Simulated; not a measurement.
Entries from a set of simulations; values are calculated unless marked as measured.

```xyz
10
Lattice="3.520 0.000 0.000 0.000 4.978 0.000 0.000 0.000 22.078" Properties=species:S:1:pos:R:3 subject="Simulated STM of Ni(110)-(2x1)-O added row" method="plane-wave DFT, r2SCAN, built-in PAW; Tersoff-Hamann images (and 3 further levels or steps)" program="unnamed code" settings_of_one_run="cutoff 500 eV, 18×12×1 k-mesh, Fermi-Dirac occupations, smearing width 0.05 eV, collinear spin, surface Ni(110)-(2x1)-O added row, biases (-0.2, -0.7, -1.5, 0.2, 0.7, 1.5) V, heights (3.5) Å, PAW set soft 2, starting moments 0.7 0.7 0.7 0.7 0.7 0.7 0.7 0.7 0.7 0 μB" cost="6 runs, 2 h in all on 4 threads of Arm Neoverse V1, shared host (the runs of this entry)" notes="The run is spin-polarised, with a total moment of 7.25 μB a cell (absolute 8.81). The program’s warnings: look outside group, minimisation memory short and stability check not made. The in-plane cell was held at the value typed in, not relaxed." work_function="4.86 eV" filled_states_sample_bias_minus_0p2_v_setpoint_the_mean_density_at_3p5_a="corrugation 0.71 Å, highest over Ni" filled_states_sample_bias_minus_0p7_v_setpoint_the_mean_density_at_3p5_a="corrugation 0.85 Å, highest over Ni" filled_states_sample_bias_minus_1p5_v_setpoint_the_mean_density_at_3p5_a="corrugation 0.70 Å, highest over Ni" empty_states_sample_bias_plus_0p2_v_setpoint_the_mean_density_at_3p5_a="corrugation 0.63 Å, highest over Ni" empty_states_sample_bias_plus_0p7_v_setpoint_the_mean_density_at_3p5_a="corrugation 0.57 Å, highest over Ni" empty_states_sample_bias_plus_1p5_v_setpoint_the_mean_density_at_3p5_a="corrugation 0.44 Å, highest over Ni"
Ni    0.000    0.000    8.500
Ni    0.000    2.489    8.500
Ni    1.760    1.245    9.745
Ni    1.760    3.734    9.745
Ni    0.000    0.000   10.873
Ni    0.000    2.489   10.938
Ni    1.760    1.264   12.141
Ni    1.760    3.714   12.141
Ni    0.000    0.000   13.367
O     1.760    0.000   13.654
```

[Logs are printed without paths, hosts, clocks, repeated set-up lines and the standing remarks that a program may print on its own settings, such as how far it seeks lower states.]

[Hosts, paths, dates, database ids (printed as entryN), source tags and the programs' standing remarks are cut or masked in the printed files.]
